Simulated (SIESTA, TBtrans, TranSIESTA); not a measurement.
# Green-function transport: CO in line between two K chains (relaxed at zero bias, lead layers held), part 3 of 4

Aim: the current through CO in line between two K chains (relaxed at zero bias, lead layers held) as the bias grows, with the potential solved under bias. The current runs along the third cell vector; the first and last atoms are layers of the leads.

SIESTA 5.4.2, TranSIESTA 5.4.2 and TBtrans 5.4.2; PBEsol, numerical atomic orbitals (SZP), PseudoDojo norm-conserving files converted to PSML; Green functions with half-infinite leads (the session's first sound run).

So far, transmission at the Fermi level: step 5 (T(E) at 0 V) 0.00505. Also open channels of the lead: step 5 1.000.

### Step 6. The open system under bias, bias 0.3 V

This step: PBEsol, numerical atomic orbitals (SZP), PseudoDojo norm-conserving files converted to PSML; open system by non-equilibrium Green functions (TranSIESTA 5.4.2).

The lower lead's level is set to +0.15 eV and the upper one's to -0.15 eV. The run starts from the density of the voltage before, since a large jump in bias often fails to converge.

File DEV.fdf:

```
SystemLabel DEV
NumberOfAtoms 10
NumberOfSpecies 3
%block ChemicalSpeciesLabel
  1 19 K
  2 6 C
  3 8 O
%endblock ChemicalSpeciesLabel
LatticeConstant 1.0 Ang
%block LatticeVectors
  9.000000 0.000000 0.000000
  0.000000 9.000000 0.000000
  0.000000 0.000000 34.818500
%endblock LatticeVectors
AtomicCoordinatesFormat Ang
%block AtomicCoordinatesAndAtomicSpecies
  4.500000 4.500000 2.050000 1
  4.500000 4.500000 6.150000 1
  4.500000 4.500000 10.147318 1
  4.500000 4.500000 14.060445 1
  4.500000 4.500001 16.872619 2
  4.500001 4.499999 18.056009 3
  4.500000 4.500000 20.763080 1
  4.500000 4.500000 24.649901 1
  4.500000 4.500000 28.668500 1
  4.500000 4.500000 32.768500 1
%endblock AtomicCoordinatesAndAtomicSpecies
XC.Functional GGA
XC.Authors PBEsol
PAO.BasisSize SZP
PAO.EnergyShift 0.01 Ry
PAO.SplitNorm 0.15
Mesh.Cutoff 300 Ry
ElectronicTemperature 300 K
Spin non-polarized
MaxSCFIterations 120
SCF.MustConverge true
SCF.DM.Tolerance 0.002
SCF.H.Tolerance 0.03 eV
TS.SCF.DM.Tolerance 0.0001
TS.SCF.H.Tolerance 3.675e-04 Ry
SCF.Mixer.Method Pulay
SCF.Mixer.Weight 0.1
SCF.Mixer.History 4
WriteMullikenPop 1
%block kgrid.MonkhorstPack
  1 0 0 0.0
  0 1 0 0.0
  0 0 5 0.0
%endblock kgrid.MonkhorstPack
%block TS.Elecs
  Left
  Right
%endblock TS.Elecs
%block TS.Elec.Left
  HS ELEC.TSHS
  DM-init bulk
  chemical-potential Left
  semi-inf-direction -A3
  electrode-position 1
  bulk true
  Eta 0.0001 eV
  Out-of-core true
  tbt.Out-of-core false
%endblock TS.Elec.Left
%block TS.Elec.Right
  HS ELEC.TSHS
  DM-init bulk
  chemical-potential Right
  semi-inf-direction +A3
  electrode-position end -1
  bulk true
  Eta 0.0001 eV
  Out-of-core true
  tbt.Out-of-core false
%endblock TS.Elec.Right
%block TS.ChemPots
  Left
  Right
%endblock TS.ChemPots
%block TS.ChemPot.Left
  mu V/2
  contour.eq
    begin
      C-Left
      T-Left
    end
%endblock TS.ChemPot.Left
%block TS.Contour.C-Left
  part circle
  from -60.0 eV + V/2 to -10 kT + V/2
  points 40
  method g-legendre
%endblock TS.Contour.C-Left
%block TS.Contour.T-Left
  part tail
  from prev to inf
  points 10
  method g-fermi
%endblock TS.Contour.T-Left
%block TS.ChemPot.Right
  mu -V/2
  contour.eq
    begin
      C-Right
      T-Right
    end
%endblock TS.ChemPot.Right
%block TS.Contour.C-Right
  part circle
  from -60.0 eV - V/2 to -10 kT - V/2
  points 40
  method g-legendre
%endblock TS.Contour.C-Right
%block TS.Contour.T-Right
  part tail
  from prev to inf
  points 10
  method g-fermi
%endblock TS.Contour.T-Right
TS.Elecs.Neglect.Principal true
TS.Contours.Eq.Pole 2.5 eV
%block TS.Contours.nEq
  neq
%endblock TS.Contours.nEq
%block TS.Contour.nEq.neq
  part line
  from -|V|/2 - 5 kT to |V|/2 + 5 kT
  delta 0.02 eV
  method mid-rule
%endblock TS.Contour.nEq.neq
SaveElectrostaticPotential true
DM.UseSaveDM true
SolutionMethod transiesta
TS.Voltage 0.3 eV
TS.SCF.dQ.Converge false
TS.Contours.nEq.Eta 0.005 eV
```

Command:

```console
$ OMP_NUM_THREADS=1 mpirun -n 4 siesta DEV.fdf > main.scf0.3.out
```

Output:

```text
[set-up: chosen lines alone; mixer, timer, moment and ruler lines and repeats of a warning are left out throughout]
                           *  WELCOME TO SIESTA  *
reinit: Reading from file DEV.fdf
reinit: System Label: DEV
Semicore shell(s) with  8 electrons included in the valence for K
# WARNING: This information might be incomplete!
siesta: System type = bulk
initatomlists: Number of atoms, orbitals, and projectors:     10    82   165
redata: Spin configuration                          = none
redata: Mesh Cutoff                                 =   300.0000 Ry
redata: Max. number of SCF Iter                     =      120
Total number of electrons:    82.000000
siesta: k-grid: Number of k-points = 3
ts: Voltage                                         =    0.3000 Volts
ts: Electronic temperature                          =  300.000000 K
ts: Solution method                                 =    BTD
ts:           >> Electrodes <<
ts: >> Left
ts:   Semi-infinite direction for electrode         = negative wrt. E3
ts:   Chemical shift                                =    0.150000 eV
ts:   Electronic temperature                        =  300.000000 K
ts:   Bulk H, S in electrode region                 =    T
ts: >> Right
ts:   Semi-infinite direction for electrode         = positive wrt. E3
ts:   Chemical shift                                =   -0.150000 eV
ts:   Electronic temperature                        =  300.000000 K
ts:   Bulk H, S in electrode region                 =    T
ts:            >> Residual contour <<
ts:    Number of poles                              =   16
ts:    Number of poles                              =   16
ts:          >> Equilibrium contour <<
ts:         >> non-Equilibrium contour <<
 Left principal cell is perfect!
 Right principal cell is perfect!
Attempting to read DM, EDM from TSDE file... Succeeded...
                     *  WELCOME TO TRANSIESTA  *
InitMesh: MESH = 96 x 96 x 384 = 3538944
InitMesh: Mesh cutoff (required, used) =   300.000   314.456 Ry
[...]
transiesta: Charge distribution, target =     82.00000
Total charge                  [Q]  :     82.00007
Device                        [D]  :     45.92702
Left                          [E1] :    17.73236
Left                 / device [C1] :     0.17847
Right                         [E2] :    17.73236
Right                / device [C2] :     0.16223
Other                         [O]  :      0.26764
Excess charge                [dQ]  :  6.84442E-05
ts-q:         D        E1        C1        E2        C2         dQ
ts-q:    49.150    17.732     0.169    17.732     0.176  0.323E+01
[...]
iscf     Eharris(eV)        E_KS(eV)     FreeEng(eV)     dDmax    Ef(eV) dHmax(eV)
ts-scf:    1    -8504.610969    -8656.088232    -8656.088232  1.253597 -2.349864 52.989673
ts-q:    43.384    17.732    -3.690    17.732    -0.711 -0.729E+01
ts-scf:    2    -8439.465094    -8658.387215    -8658.387215  1.604409 -2.349864 30.053362
ts-q:    43.500    17.732     0.394    17.732     0.018 -0.236E+01
ts-scf:    3    -8722.261750    -8693.531346    -8693.531346  1.785269 -2.349864 22.917092
ts-q:    44.428    17.732     0.366    17.732     0.308 -0.117E+01
ts-scf:    4    -8714.486350    -8703.628887    -8703.628887  0.643677 -2.349864 19.518352
ts-q:    45.132    17.732     0.261    17.732     0.213 -0.661E+00
ts-scf:    5    -8712.041324    -8707.500220    -8707.500220  0.171792 -2.349864 14.438185
ts-q:    46.425    17.732     0.033    17.732     0.050  0.240E+00
ts-scf:    6    -8703.024849    -8710.018237    -8710.018237  0.460590 -2.349864  5.871293
ts-q:    45.127    17.732     0.194    17.732     0.174 -0.773E+00
ts-scf:    7    -8697.082979    -8707.837095    -8707.837095  0.335595 -2.349864 11.124922
ts-q:    45.004    17.732     0.245    17.732     0.212 -0.806E+00
ts-scf:    8    -8705.905777    -8707.002506    -8707.002506  0.113751 -2.349864 14.313503
ts-q:    44.888    17.732     0.171    17.732     0.193 -0.102E+01
ts-scf:    9    -8702.458873    -8705.114655    -8705.114655  0.098251 -2.349864 16.822319
ts-q:    49.555    17.732     0.182    17.732     0.160  0.363E+01
ts-scf:   10    -8419.407818    -8644.458123    -8644.458123  1.551287 -2.349864 58.756845
ts-q:    45.063    17.732     0.200    17.732     0.187 -0.818E+00
[... cut ...]
[...]
ts-q:    45.259    17.732     0.185    17.732     0.170 -0.653E+00
ts-scf:   14    -8708.024201    -8708.273885    -8708.273885  0.019358 -2.349864 11.029406
[... further lines left out ...]
ts-q:    45.505    17.732     0.177    17.732     0.165 -0.420E+00
ts-scf:   42    -8710.292710    -8709.993106    -8709.993106  0.013930 -2.349864  6.825128
ts-q:    45.958    17.732     0.176    17.732     0.165  0.316E-01
ts-scf:   43    -8712.682479    -8711.906631    -8711.906631  0.170284 -2.349864  0.475812
ts-q:    46.002    17.732     0.176    17.732     0.165  0.757E-01
ts-scf:   44    -8712.021501    -8711.971121    -8711.971121  0.017891 -2.349864  1.175764
ts-q:    45.815    17.732     0.177    17.732     0.165 -0.111E+00
ts-scf:   45    -8710.841298    -8711.553190    -8711.553190  0.076257 -2.349864  1.811775
ts-q:    46.038    17.732     0.176    17.732     0.165  0.111E+00
ts-scf:   46    -8712.115069    -8711.996513    -8711.996513  0.084910 -2.349864  1.771351
ts-q:    45.929    17.732     0.176    17.732     0.165  0.323E-02
ts-scf:   47    -8711.621784    -8711.851354    -8711.851354  0.042590 -2.349864  0.031647
ts-q:    45.932    17.732     0.176    17.732     0.165  0.574E-02
ts-scf:   48    -8711.861483    -8711.856247    -8711.856247  0.001069 -2.349864  0.071870
ts-q:    45.928    17.732     0.176    17.732     0.165  0.194E-02
ts-scf:   49    -8711.841824    -8711.849387    -8711.849387  0.001446 -2.349864  0.010621
ts-q:    45.927    17.732     0.176    17.732     0.165  0.756E-03
ts-scf:   50    -8711.845899    -8711.847746    -8711.847746  0.000527 -2.349864  0.009297
ts-q:    45.928    17.732     0.176    17.732     0.165  0.154E-02
ts-scf:   51    -8711.851810    -8711.849715    -8711.849715  0.000331 -2.349864  0.003437
ts-q:    45.927    17.732     0.176    17.732     0.165  0.133E-02
ts-scf:   52    -8711.849615    -8711.849682    -8711.849682  0.000104 -2.349864  0.000290
ts-q:    45.927    17.732     0.176    17.732     0.165  0.134E-02
ts-scf:   53    -8711.849969    -8711.849825    -8711.849825  0.000016 -2.349864  0.000348
SCF Convergence by DM+H criterion
max |DM_out - DM_in|         :     0.0000164289
max |H_out - H_in|      (eV) :     0.0003480067
     Q(TS) - Q(dev)          :     0.0013422087
SCF cycle converged after 53 iterations
[...]
siesta: E_KS(eV) =            -7126.3514
[...]
Max    5.720533    constrained
[...]
Max    5.720533    constrained
[...]
transiesta: Charge distribution, target =     82.00000
Total charge                  [Q]  :     82.00134
Device                        [D]  :     45.92746
Left                          [E1] :    17.73236
Left                 / device [C1] :     0.17649
Right                         [E2] :    17.73236
Right                / device [C2] :     0.16503
Other                         [O]  :      0.26764
Excess charge                [dQ]  :  1.34221E-03
[...]
siesta: Final energy (eV):
siesta:  Band Struct. =   -1587.170055
siesta:       Kinetic =    2633.295569
siesta:       Hartree =    4309.407284
siesta:         Edftu =       0.000000
siesta:       Eso     =       0.000000
siesta:    Ext. field =       0.000000
siesta:         Exch. =   -1417.283010
siesta:         Corr. =    -115.886196
siesta:     Bulk bias =       0.000000
siesta:   Exch.-corr. =   -1533.169206
siesta:  Ion-electron =  -11389.532068
siesta:       Ion-ion =   -1146.353013
siesta:       Ekinion =       0.000000
siesta: D3 dispersion =       0.000000
siesta:         Total =   -7126.351435
ts:         E-dN  =       0.735100
ts:     Band Stru =    -866.305749
ts:       Kinetic =    1513.651768
ts:      Ion-elec =  -11855.386657
ts:         Total =   -8711.849825
siesta:         Fermi =      -2.349864
siesta: Atomic forces (eV/Ang):
siesta:      1    0.000000   -0.000000   -0.091586
siesta:      2   -0.000000    0.000000    0.212485
siesta:      3    0.000000   -0.000000   -0.190803
siesta:      4    0.000000   -0.000000    0.059359
siesta:      5   -0.000006    0.000013   -5.667088
siesta:      6    0.000006   -0.000011    5.720533
siesta:      7    0.000000   -0.000000   -0.091986
siesta:      8   -0.000000    0.000000    0.144221
siesta:      9    0.000000   -0.000000   -0.148821
siesta:     10   -0.000000    0.000000    0.032804
siesta: ----------------------------------------
siesta:    Tot   -0.000000    0.000001   -0.020880
[...]
WARNING: BASIS_ENTHALPY and BASIS_HARRIS_ENTHALPY files are deprecated. They will be removed in future releases.
[...]
Mulliken Atomic Populations:
Atom #   charge [q] valence [e]  Species
     1     0.000784    8.999216  K
     2     0.044791    8.955209  K
     3    -0.038038    9.038038  K
     4     0.060833    8.939167  K
     5     0.070386    3.929614  C
     6    -0.262537    6.262537  O
     7     0.099527    8.900473  K
     8    -0.028394    9.028394  K
     9     0.050473    8.949527  K
    10     0.000833    8.999167  K
--------------------
 Total    -0.001342
dhscf: Vacuum level (max, mean) =    0.119012   -0.226569 eV
[...]
Job completed
Job completed
```

Elapsed: 55 s, on 4 MPI ranks of Arm Neoverse V2, shared host; peak memory 1.2 GiB.

Numbers from this step:

- excess charge of the open region: 0.00134 e

Electrostatic, mean over the points within 1.5 Å of the atoms' projections. Table of potential energy less that at 0 V, bias 0.3 V by z:

```csv
z (Å),"potential energy less that at 0 V, bias 0.3 V (eV)"
0,0.150
1,0.149
2,0.148
3,0.148
4,0.147
5,0.147
6,0.147
7,0.148
8,0.146
9,0.145
10,0.147
11,0.152
12,0.161
13,0.165
14,0.159
15,0.152
16,0.154
17,0.155
18,0.103
19,-0.00191
20,-0.110
21,-0.172
22,-0.194
23,-0.173
24,-0.144
25,-0.131
26,-0.130
27,-0.139
28,-0.147
29,-0.146
30,-0.146
31,-0.147
32,-0.148
33,-0.149
34,-0.150
```

The open region is not held to a fixed charge; it ends 0.0013 electron over neutrality, which is small.

### Step 7. Transmission and current under bias, bias 0.3 V

This step: PBEsol, numerical atomic orbitals (SZP), PseudoDojo norm-conserving files converted to PSML; open system by non-equilibrium Green functions (TBtrans 5.4.2).

The transmission is formed anew from the Hamiltonian under bias, and the current is its integral weighted by the difference of the leads' Fermi functions.

File TBT.fdf:

```
TS.Voltage 0.3 eV
%block TBT.k
  1 0 0 0.0
  0 1 0 0.0
  0 0 1 0.0
%endblock TBT.k
%block TBT.Contour.line
  from -2.0125 eV to 2.0125 eV
  delta 0.025 eV
  method mid-rule
%endblock TBT.Contour.line
TBT.T.Bulk true
TBT.DOS.Gf true
TBT.T.Eig 3
TBT.Elecs.Eta 0.0001 eV
TBT.DOS.A true
TBT.Current.Orb true
%include DEV.fdf
```

Command:

```console
$ OMP_NUM_THREADS=1 mpirun -n 4 tbtrans TBT.fdf > main.tbt0.3.out
```

Output:

```text
[set-up: chosen lines alone; mixer, timer, moment and ruler lines and repeats of a warning are left out throughout]
                           *  WELCOME TO TBtrans  *
reinit: Reading from file TBT.fdf
reinit: System Label: DEV
tbt: Number of transport k-points = 1
tbt: Electronic temperature (reference)             =  300.0000 K
tbt: Voltage                                        =    0.3000 Volts
tbt:           >> Electrodes <<
tbt: >> Left
tbt:   Chemical shift                               =    0.150000 eV
tbt:   Electronic temperature                       =  300.000000 K
tbt:   Electrode self-energy imaginary Eta          =  0.1000E-03 eV
tbt: >> Right
tbt:   Chemical shift                               =   -0.150000 eV
tbt:   Electronic temperature                       =  300.000000 K
tbt:   Electrode self-energy imaginary Eta          =  0.1000E-03 eV
ts:              >> TBtrans contour <<
 Left principal cell is perfect!
 Right principal cell is perfect!
Region (6): [A]-device
  [ 3 -- 8 ]
  [ 1 -- 2 ]
  [ 3 -- 4 ]
  [ 9 -- 10 ]
  [ 7 -- 8 ]
Region (3): [TRI] device region
tbt: [memory] sum of electrode and sparse: 176.250 kB
tbt: Estimated file size of DEV.TBT.nc: 1.481 MB
[...]
Currents (ensure entire Fermi function window):
Left -> Right, V [V] / I [A]: 0.300000     V / 0.636528E-07 A
Left -> Right, V [V] / P [W]: 0.300000     V / -.102197E-07 W
```

It took 0.67 s on 4 MPI ranks; peak memory 0.19 GiB.

Numbers from this step:

| Property | Result |
| --- | --- |
| transmission at the Fermi level | 0.005508 |
| current | 1.27e-7 A, both spins |

One spin; bias 0.3 V; set to 0 where a lead has no channel. Table of transmission by energy, zero at the mean Fermi level:

```csv
energy (eV),transmission
-2.000,0
-1.900,0
-1.800,0
-1.700,0
-1.600,0
-1.500,0
-1.400,0
-1.300,0
-1.200,0
-1.100,0
-1.000,0
-0.900,0
-0.800,0
-0.700,0
-0.600,0
-0.500,0
-0.400,0.00264
-0.300,0.00491
-0.200,0.00622
-0.100,0.00618
0.000,0.00551
0.100,0.00482
0.200,0.00429
0.300,0.00392
0.400,0.00367
0.500,0.00349
0.600,0.00336
0.700,0.00323
0.800,0.00309
0.900,0.00291
1.000,0.00267
1.100,0.00235
1.200,0.00194
1.300,0.00143
1.400,7.5e-4
1.500,1.8e-6
1.600,8.0e-6
1.700,0.0664
1.800,0.234
1.900,0.320
2.000,0.341
```

The current is 0.127 μA for both spins, so I/V is 0.00548 G0. TBtrans prints one spin, half of that. By hand: Landauer's sum over the window from -0.15 to 0.15 eV: T at five even points is 0.00633, 0.00604, 0.00551, 0.00498, 0.00453, Simpson's rule gives a mean of 0.00549, and I ≈ 77.48 µS × 0.00549 × 0.3 V = 0.128 μA, with sharp Fermi edges.

### Step 8. The open system under bias, bias 0.6 V

This step: PBEsol, numerical atomic orbitals (SZP), PseudoDojo norm-conserving files converted to PSML; open system by non-equilibrium Green functions (TranSIESTA 5.4.2).

The bias moves on to 0.6 V from the last converged density.

DEV.fdf, as its differences from that of step 6:

```diff
@@ -134,3 +134,3 @@
 SolutionMethod transiesta
-TS.Voltage 0.3 eV
+TS.Voltage 0.6 eV
 TS.SCF.dQ.Converge false
```

Command:

```console
$ OMP_NUM_THREADS=1 mpirun -n 4 siesta DEV.fdf > main.scf0.6.out
```

Output:

```text
[...]
initatomlists: Number of atoms, orbitals, and projectors:     10    82   165
siesta: k-grid: Number of k-points = 3
ts: Voltage                                         =    0.6000 Volts
Attempting to read DM, EDM from TSDE file... Succeeded...
InitMesh: MESH = 96 x 96 x 384 = 3538944
[...]
iscf     Eharris(eV)        E_KS(eV)     FreeEng(eV)     dDmax    Ef(eV) dHmax(eV)
[...]
ts-scf:   41    -8711.838222    -8711.839405    -8711.839405  0.000159 -2.349864  0.014716
ts-q:    45.928    17.732     0.174    17.732     0.168  0.265E-02
[...]
ts-q:    45.928    17.732     0.174    17.732     0.168  0.232E-02
ts-scf:   44    -8711.836452    -8711.836495    -8711.836495  0.000065 -2.349864  0.002062
[...]
SCF Convergence by DM+H criterion
max |DM_out - DM_in|         :     0.0000646006
max |H_out - H_in|      (eV) :     0.0020618879
     Q(TS) - Q(dev)          :     0.0023231334
SCF cycle converged after 44 iterations
Total charge                  [Q]  :     82.00232
Excess charge                [dQ]  :  2.32313E-03
siesta:         Total =   -7126.338105
siesta:         Fermi =      -2.349864
dhscf: Vacuum level (max, mean) =    0.261840   -0.219070 eV
Job completed
```

Wall time 47 s (4 MPI ranks); peak memory 1.3 GiB.

Electrostatic, mean over the points within 1.5 Å of the atoms' projections. Potential energy less that at 0 V, bias 0.6 V against z:

```csv
z (Å),"potential energy less that at 0 V, bias 0.6 V (eV)"
0,0.300
1,0.298
2,0.297
3,0.295
4,0.294
5,0.294
6,0.294
7,0.295
8,0.291
9,0.289
10,0.292
11,0.303
12,0.322
13,0.328
14,0.315
15,0.301
16,0.305
17,0.307
18,0.203
19,-0.00207
20,-0.217
21,-0.342
22,-0.390
23,-0.350
24,-0.292
25,-0.265
26,-0.263
27,-0.279
28,-0.293
29,-0.293
30,-0.293
31,-0.294
32,-0.296
33,-0.298
34,-0.300
```

The open region is not held to a fixed charge; it ends 0.0023 electron over neutrality, which is small.

### Step 9. Transmission and current under bias, bias 0.6 V

This step: PBEsol, numerical atomic orbitals (SZP), PseudoDojo norm-conserving files converted to PSML; open system by non-equilibrium Green functions (TBtrans 5.4.2).

TBT.fdf, as its differences from that of step 7:

```diff
@@ -1,2 +1,2 @@
-TS.Voltage 0.3 eV
+TS.Voltage 0.6 eV
 %block TBT.k
```

Command:

```console
$ OMP_NUM_THREADS=1 mpirun -n 4 tbtrans TBT.fdf > main.tbt0.6.out
```

Output:

```text
[set-up: chosen lines alone; mixer, timer, moment and ruler lines and repeats of a warning are left out throughout]
                           *  WELCOME TO TBtrans  *
reinit: Reading from file TBT.fdf
reinit: System Label: DEV
tbt: Number of transport k-points = 1
tbt: Electronic temperature (reference)             =  300.0000 K
tbt: Voltage                                        =    0.6000 Volts
tbt:           >> Electrodes <<
tbt: >> Left
tbt:   Chemical shift                               =    0.300000 eV
tbt:   Electronic temperature                       =  300.000000 K
[...]
tbt:   Chemical shift                               =   -0.300000 eV
tbt:   Electronic temperature                       =  300.000000 K
tbt:   Electrode self-energy imaginary Eta          =  0.1000E-03 eV
ts:              >> TBtrans contour <<
 Left principal cell is perfect!
 Right principal cell is perfect!
Region (6): [A]-device
  [ 3 -- 8 ]
  [ 1 -- 2 ]
  [ 3 -- 4 ]
  [ 9 -- 10 ]
  [ 7 -- 8 ]
Region (3): [TRI] device region
tbt: [memory] sum of electrode and sparse: 176.250 kB
tbt: Estimated file size of DEV.TBT.nc: 1.481 MB
[...]
Currents (ensure entire Fermi function window):
Left -> Right, V [V] / I [A]: 0.600000     V / 0.105776E-06 A
Left -> Right, V [V] / P [W]: 0.600000     V / -.285795E-07 W
```

Wall time 0.66 s (4 MPI ranks); peak memory 0.2 GiB.

One spin; bias 0.6 V; set to 0 where a lead has no channel. The transmission by energy, zero at the mean Fermi level:

```csv
energy (eV),transmission
-2.000,0
-1.800,0
-1.600,0
-1.400,0
-1.200,0
-1.000,0
-0.800,0
-0.600,0
-0.400,0
-0.200,0.00340
0.000,0.00567
0.200,0.00490
0.400,0.00408
0.600,0.00360
0.800,0.00321
1.000,0.00265
1.200,0.00159
1.400,9.6e-7
1.600,2.4e-6
1.750,0.0614
1.800,0.00147
2.000,0.282
```

The current is 0.212 μA for both spins, so I/V is 0.00455 G0. TBtrans prints one spin, half of that.

(Part 3 of 4 ends here.)

[Logs are printed without paths, hosts, clocks, repeated set-up lines and the standing remarks that a program may print on its own settings, such as how far it seeks lower states.]

[Hosts, paths, dates, database ids (printed as entryN), source tags and the programs' standing remarks are cut or masked in the printed files.]

[The hand estimate by Mott's formula is printed only where it lies within 25 % of the full integral.]
